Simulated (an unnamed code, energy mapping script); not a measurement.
# NaTiS2 in the alpha-NaFeO2 structure: energy mapping under PBEsol, part 2 of 2

How strongly do the moments of NaTiS2 in the alpha-NaFeO2 structure couple under PBEsol? The plan is to run several orders and fit a Heisenberg model.

PBEsol; plane waves, collinear spin, no spin–orbit coupling.

So far. Step 5 (Uncompensated ++− start in cell B (12 atoms)): The run ends ferromagnetic, not as typed: a moment turned or collapsed in the SCF or in the program's search for a lower state. Step 6 (Run 5 (parallel; cell C, 8 atoms)): The run ends ferromagnetic. For each magnetic atom its energy differs from the parallel run of the first cell by -0.20 meV, an error that one common reference would have brought in.

### Step 7. Run 6 (compensated +−; cell C, 8 atoms)

This order reverses 6 of the 6 neighbours at 6.80 Å, counted for an average magnetic atom.

input.yaml

```yaml
crystal:
  lattice:
    - [1.825621054, -3.162068421, 0.0]
    - [3.651242108, 0.0, 0.0]
    - [1.825621054, -1.054022807, 12.922866398]
  atoms:
    - { symbol: Na, position: [0.0, 0.0, 0.0] }
    - { symbol: Na, position: [0.5, 0.5, 0.5] }
    - { symbol: Ti, position: [0.75, 0.75, 0.75], spin: 1.0 }
    - { symbol: Ti, position: [0.25, 0.25, 0.25], spin: -1.0 }
    - { symbol: S, position: [0.880833576, 0.880833576, 0.357499274] }
    - { symbol: S, position: [0.380833575, 0.380833575, 0.857499274] }
    - { symbol: S, position: [0.619166424, 0.619166424, 0.142500726] }
    - { symbol: S, position: [0.119166424, 0.119166424, 0.642500727] }
magnetization:
  spin_polarized: true
kpoints:
  mp_grid: { grid: [8, 8, 8] }
hamiltonian:
  xc: pbesol
scf:
  occupations: { method: fermi_dirac, width: 0.05 }
output:
  eigenvalues: true
```

On the command line:

```
$ dft run input.yaml --threads 4 --pin off --max-ram 8192MiB --backend cpu --events-out ev --progress --plain --runs-dir out
```

Numbers of over 12 decimals in the logs are rounded to 6 here.

What it wrote:

```text
[...]
Crystal: 8 atoms, lattice volume = 149.201 Å³
Basis set: ecut = 420 eV, 2863 PW (Γ)
Bands: 42, of which v1, the nominal top of the filled ones, is band 33 counted from 1 (32 counted from 0)
Symmetry: 12 space group operations
[...]
k-points: 65 of 512
[...]
Starting moments: Σ|m| = 2 μB on 2 of 8 sites
[...]
k-point 0 ↑: bands = [... 29 lower, 6.5437, 6.6429, 6.6429, 7.7472, 7.7472, 8.2819, 8.4843, 8.4843, ... 5 higher]
  k-point 1 ↑: bands = [... 29 lower, 6.5475, 6.6391, 6.6391, 7.7472, 7.7472, 8.2931, 8.4844, 8.4844, ... 5 higher]
  k-point 2 ↑: bands = [... 29 lower, 6.5581, 6.6283, 6.6283, 7.7473, 7.7473, 8.3183, 8.4845, 8.4845, ... 5 higher]
  k-point 64 ↓: bands = [... 29 lower, 4.6951, 4.8218, 4.9809, 8.1130, 8.6046, 8.6275, 8.8049, 9.2903, ... 5 higher]
[key lines of the parts left out:]
SCF converged after 12 iterations
Magnetization: -0.0000 μB (33.0000 up, 33.0000 down)
Free energy (F): -11450.213509 eV
Fermi energy:    8.084508 eV
```

Wall time 18 s (4 threads of Arm Neoverse V1, shared host); peak memory 0.88 GiB.

The run ends antiferromagnetic, 0.65 meV a magnetic atom above the parallel order of its cell (energies taken at zero occupation width, not the printed F).

### Step 8. Run 7 (parallel; cell D, 8 atoms)

The parallel order again, as the reference for this cell.

This run holds the same structure in another cell (b 3.651 → 6.324 Å, c 13.094 → 6.797 Å, α 82.0 → 108.1°, β 82.0 → 90.0°, γ 60.0 → 90.0°).

input.yaml

```yaml
crystal:
  lattice:
    - [-1.825621054, 3.162068421, 0.0]
    - [-5.476863162, -3.162068421, 0.0]
    - [1.825621054, 1.054022807, 6.461433199]
  atoms:
    - { symbol: Na, position: [0.5, 0.5, 0.0] }
    - { symbol: Na, position: [0.0, 0.0, 0.0] }
    - { symbol: Ti, position: [0.5, 0.0, 0.5], spin: 1.0 }
    - { symbol: Ti, position: [0.0, 0.5, 0.5], spin: 1.0 }
    - { symbol: S, position: [0.5, 0.738332849, 0.714998547] }
    - { symbol: S, position: [0.0, 0.238332849, 0.714998547] }
    - { symbol: S, position: [0.5, 0.261667151, 0.285001453] }
    - { symbol: S, position: [0.0, 0.761667151, 0.285001453] }
magnetization:
  spin_polarized: true
kpoints:
  mp_grid: { grid: [7, 5, 4] }
hamiltonian:
  xc: pbesol
scf:
  occupations: { method: fermi_dirac, width: 0.05 }
output:
  eigenvalues: true
```

What it wrote:

```text
[...]
Crystal: 8 atoms, lattice volume = 149.201 Å³
Basis set: ecut = 420 eV, 2901 PW (Γ)
Bands: 42, of which v1, the nominal top of the filled ones, is band 33 counted from 1 (32 counted from 0)
Symmetry: 8 space group operations
[...]
k-points: 44 of 140
[...]
Starting moments: Σ|m| = 2 μB on 2 of 8 sites
[...]
k-point 0 ↑: bands = [... 29 lower, 6.1826, 6.6443, 6.6443, 7.2688, 7.7309, 7.7366, 8.1685, 8.5545, ... 5 higher]
  k-point 1 ↑: bands = [... 29 lower, 5.4320, 6.5941, 6.5941, 7.4063, 7.7355, 7.7412, 8.3388, 8.5542, ... 5 higher]
  k-point 2 ↑: bands = [... 29 lower, 5.3491, 6.5447, 6.5447, 7.5228, 7.7395, 7.7452, 8.4129, 8.5539, ... 5 higher]
  k-point 43 ↓: bands = [... 29 lower, 5.1306, 5.1437, 5.3858, 8.1288, 8.1630, 9.2703, 9.2739, 9.4896, ... 5 higher]
[key lines of the parts left out:]
SCF converged after 12 iterations
Magnetization: 1.7477 μB (33.8738 up, 32.1262 down)
Free energy (F): -11450.213224 eV
Fermi energy:    8.065520 eV
```

Wall time 13 s (4 threads); peak memory 0.73 GiB.

The run ends ferromagnetic. For each magnetic atom its energy differs from the parallel run of the first cell by -0.72 meV, an error that one common reference would have brought in.

### Step 9. Compensated +− start in cell D (8 atoms)

This order reverses 4 of the 6 neighbours at 6.80 Å, counted for an average magnetic atom.

Changes to input.yaml since step 8:

```diff
@@ -9,3 +9,3 @@
     - { symbol: Ti, position: [0.5, 0.0, 0.5], spin: 1.0 }
-    - { symbol: Ti, position: [0.0, 0.5, 0.5], spin: 1.0 }
+    - { symbol: Ti, position: [0.0, 0.5, 0.5], spin: -1.0 }
     - { symbol: S, position: [0.5, 0.738332849, 0.714998547] }
```

What it wrote:

```text
[...]
Crystal: 8 atoms, lattice volume = 149.201 Å³
Basis set: ecut = 420 eV, 2901 PW (Γ)
Bands: 42, of which v1, the nominal top of the filled ones, is band 33 counted from 1 (32 counted from 0)
Symmetry: 4 space group operations
[...]
k-points: 44 of 140
[...]
Starting moments: Σ|m| = 2 μB on 2 of 8 sites
[...]
k-point 0 ↑: bands = [... 29 lower, 6.1826, 6.6443, 6.6443, 7.2687, 7.7308, 7.7365, 8.1684, 8.5544, ... 5 higher]
  k-point 1 ↑: bands = [... 29 lower, 5.4320, 6.5941, 6.5941, 7.4062, 7.7354, 7.7411, 8.3387, 8.5541, ... 5 higher]
  k-point 2 ↑: bands = [... 29 lower, 5.3491, 6.5447, 6.5447, 7.5227, 7.7394, 7.7451, 8.4128, 8.5537, ... 5 higher]
  k-point 43 ↓: bands = [... 29 lower, 5.1306, 5.1437, 5.3858, 8.1287, 8.1629, 9.2702, 9.2738, 9.4895, ... 5 higher]
[key lines of the parts left out:]
SCF converged after 24 iterations
Magnetization: 1.7477 μB (33.8739 up, 32.1261 down)
Free energy (F): -11450.213224 eV
Fermi energy:    8.065425 eV
```

It took 27 s on 4 threads; peak memory 0.74 GiB.

The run ends ferromagnetic, not as typed: a moment turned or collapsed in the SCF or in the program's search for a lower state.

### Step 10. Run 9 (parallel; cell E, 12 atoms)

A new cell needs its own zero of energy.

input.yaml

```yaml
crystal:
  lattice:
    - [-5.476863162, -3.162068421, 0.0]
    - [-5.476863162, 3.162068421, 0.0]
    - [-1.825621054, -1.054022807, -6.461433199]
  atoms:
    - { symbol: Na, position: [0.666666667, 0.666666667, 0.0] }
    - { symbol: Na, position: [0.333333333, 0.333333333, 0.0] }
    - { symbol: Na, position: [0.0, 0.0, 0.0] }
    - { symbol: Ti, position: [0.166666667, 0.666666667, 0.5], spin: 1.0 }
    - { symbol: Ti, position: [0.833333333, 0.333333333, 0.5], spin: 1.0 }
    - { symbol: Ti, position: [0.5, 0.0, 0.5], spin: 1.0 }
    - { symbol: S, position: [0.904999516, 0.666666667, 0.285001453] }
    - { symbol: S, position: [0.571666182, 0.333333333, 0.285001453] }
    - { symbol: S, position: [0.238332849, 0.0, 0.285001453] }
    - { symbol: S, position: [0.428333818, 0.666666667, 0.714998547] }
    - { symbol: S, position: [0.095000484, 0.333333333, 0.714998547] }
    - { symbol: S, position: [0.761667151, 0.0, 0.714998547] }
magnetization:
  spin_polarized: true
kpoints:
  mp_grid: { grid: [5, 5, 4] }
hamiltonian:
  xc: pbesol
scf:
  occupations: { method: fermi_dirac, width: 0.05 }
output:
  eigenvalues: true
```

What it wrote:

```text
[...]
Crystal: 12 atoms, lattice volume = 223.801 Å³
Basis set: ecut = 420 eV, 4369 PW (Γ)
Bands: 63, of which v1, the nominal top of the filled ones, is band 50 counted from 1 (49 counted from 0)
Symmetry: 12 space group operations
[...]
k-points: 33 of 100
[...]
Starting moments: Σ|m| = 3 μB on 3 of 12 sites
[...]
k-point 0 ↑: bands = [... 46 lower, 6.6449, 6.6449, 7.7298, 7.7301, 8.1693, 8.1768, 8.1768, 8.5927, ... 9 higher]
  k-point 1 ↑: bands = [... 46 lower, 6.5947, 6.5947, 7.7344, 7.7346, 8.1770, 8.1770, 8.3396, 8.5925, ... 9 higher]
  k-point 2 ↑: bands = [... 46 lower, 6.5453, 6.5453, 7.7384, 7.7386, 8.1771, 8.1771, 8.4137, 8.5924, ... 9 higher]
  k-point 32 ↓: bands = [... 46 lower, 5.6515, 5.7002, 8.0240, 8.2197, 8.4485, 9.1843, 9.2144, 9.2962, ... 9 higher]
[key lines of the parts left out:]
SCF converged after 13 iterations
Magnetization: 2.6542 μB (50.8271 up, 48.1729 down)
Free energy (F): -17175.318681 eV
Fermi energy:    8.061883 eV
```

Wall time 25 s (4 threads); peak memory 1.1 GiB.

The run ends ferromagnetic. For each magnetic atom its energy differs from the parallel run of the first cell by -0.23 meV, an error that one common reference would have brought in.

### Step 11. Run 10 (uncompensated ++−; cell E, 12 atoms)

This order reverses 2.67 of the 6 neighbours at 6.80 Å, counted for an average magnetic atom.

Changes to input.yaml since step 10:

```diff
@@ -11,3 +11,3 @@
     - { symbol: Ti, position: [0.833333333, 0.333333333, 0.5], spin: 1.0 }
-    - { symbol: Ti, position: [0.5, 0.0, 0.5], spin: 1.0 }
+    - { symbol: Ti, position: [0.5, 0.0, 0.5], spin: -1.0 }
     - { symbol: S, position: [0.904999516, 0.666666667, 0.285001453] }
```

What it wrote:

```text
[...]
Crystal: 12 atoms, lattice volume = 223.801 Å³
Basis set: ecut = 420 eV, 4369 PW (Γ)
Bands: 63, of which v1, the nominal top of the filled ones, is band 50 counted from 1 (49 counted from 0)
Symmetry: 4 space group operations
[...]
k-points: 33 of 100
[...]
Starting moments: Σ|m| = 3 μB on 3 of 12 sites
[...]
k-point 0 ↑: bands = [... 46 lower, 6.6449, 6.6449, 7.7299, 7.7301, 8.1693, 8.1769, 8.1769, 8.5927, ... 9 higher]
  k-point 1 ↑: bands = [... 46 lower, 6.5947, 6.5947, 7.7344, 7.7346, 8.1770, 8.1770, 8.3396, 8.5925, ... 9 higher]
  k-point 2 ↑: bands = [... 46 lower, 6.5453, 6.5453, 7.7384, 7.7386, 8.1772, 8.1772, 8.4137, 8.5924, ... 9 higher]
  k-point 32 ↓: bands = [... 46 lower, 5.6515, 5.7002, 8.0240, 8.2197, 8.4485, 9.1843, 9.2144, 9.2962, ... 9 higher]
[key lines of the parts left out:]
SCF converged after 17 iterations
Magnetization: 2.6542 μB (50.8271 up, 48.1729 down)
Free energy (F): -17175.318681 eV
Fermi energy:    8.061899 eV
```

It took 32 s on 4 threads; peak memory 1.1 GiB.

The run ends ferromagnetic, not as typed: a moment turned or collapsed in the SCF or in the program's search for a lower state.

### Step 12. From energies to couplings

Each energy difference is a sum of couplings weighted by the pairs that the order reverses. A few near shells are fitted to the differences by least squares. Energies are those extrapolated to zero occupation width, not the free energies F.

Energies from the parallel order of the same cell:

```
                                                   order  atoms  energy (meV a magnetic atom)  moments (μB)  moments kept as typed  opposed neighbours at 6.80 Å
                                      parallel in cell A      8                          0.00          0.66                    yes                             0
   compensated +− in cell A (typed; ended ferromagnetic)      8                          0.00          0.66                     no                             2
                                      parallel in cell B     12                          0.00          0.66                    yes                             0
uncompensated ++− in cell B (typed; ended ferromagnetic)     12                          0.00          0.66                     no                          2.67
                                      parallel in cell C      8                          0.00          0.65                    yes                             0
                                compensated +− in cell C      8                          0.65          0.63                    yes                             6
                                      parallel in cell D      8                          0.00          0.66                    yes                             0
   compensated +− in cell D (typed; ended ferromagnetic)      8                          0.00          0.66                     no                             4
                                      parallel in cell E     12                          0.00          0.67                    yes                             0
uncompensated ++− in cell E (typed; ended ferromagnetic)     12                          0.00          0.67                     no                          2.67
```

Couplings from the energies, with E = −Σ J e·e over ordered pairs:

```
 pair  distance (Å)  neighbours  J (meV)
Ti–Ti          6.80           6   0.0546
```

These orders cannot tell some unfitted shells from fitted ones: the value at 6.80 Å holds J(6.80) + J(7.72) + 2 J(8.54); other unfitted shells add to the values wholly or in part. No temperature is drawn.

Limits of this fit: the pairs at 3.65 and 6.32 Å are left out of the fit, though near enough to matter; some orders lost their moments or signs, so no temperature is drawn from a model of fixed moments; one energy difference fixes this value, which holds the part of every shell that the order reverses; 4 of the orders did not finish or lost their signs.

### Step 13. What came out

```yaml
lowest_order_tried: parallel
largest_fitted_value_a_combination_of_shells_ti_ti_at_6p80_a: 0.0546 meV
```

Of the orders tried, NaTiS2 in the alpha-NaFeO2 structure prefers parallel moments under PBEsol. The margin is only 0.65 meV a magnetic atom, within reach of the numerical errors of such runs. Orders that were not tried, spirals among them, may lie lower. The largest fitted value is 0.055 meV, at 6.80 Å. It is a combination of shells that these orders cannot split, so neither its size nor its sign can be laid on that pair alone. The orders also reverse pairs at 7.72, 8.54 and 9.98 Å, which are not fitted, so the fitted values hold their part too. No fitted order reverses the pairs at 9.66, 10.95 and 12.65 Å, so their coupling is unknown and is set to zero in the model. 1 energy difference fixes 1 coupling with none to spare, so the fit tests nothing. In the fitted orders moments change by up to 2.0 % against the parallel run of the same cell, so their size stays put. Orders that lost their signs are left out of the fit. The pairs at 3.65, 6.32 and 7.30 Å are nearer than the strongest fitted shell or at most 15 % farther, and these orders do not fix their coupling, so no ordering temperature is given. Every order is gapless on its mesh at this level. In a metal exchange reaches farther, and a short model of fixed moments is less apt; where the compound is in fact an insulator, these couplings come from a wrongly metallic state. With a near shell that the orders cannot separate, no temperature is given. Some orders lost their moments or signs, so a model of fixed moments fits this crystal badly and no temperature is given. The cell was built from a prototype and relaxed; a distortion that needs a larger cell, or another structure that the compound may prefer, is not captured.

[Logs and program files are shortened in this print: banners, set-up blocks, solver, clock and traceback lines can be left out without a mark of their own.]

[Logs are printed without paths, hosts, clocks, repeated set-up lines and the standing remarks that a program may print on its own settings, such as how far it seeks lower states.]

[Hosts, paths, dates, database ids (printed as entryN), source tags and the programs' standing remarks are cut or masked in the printed files.]

[Where a cell is said to come from a database of computed structures, the database is the Materials Project.]
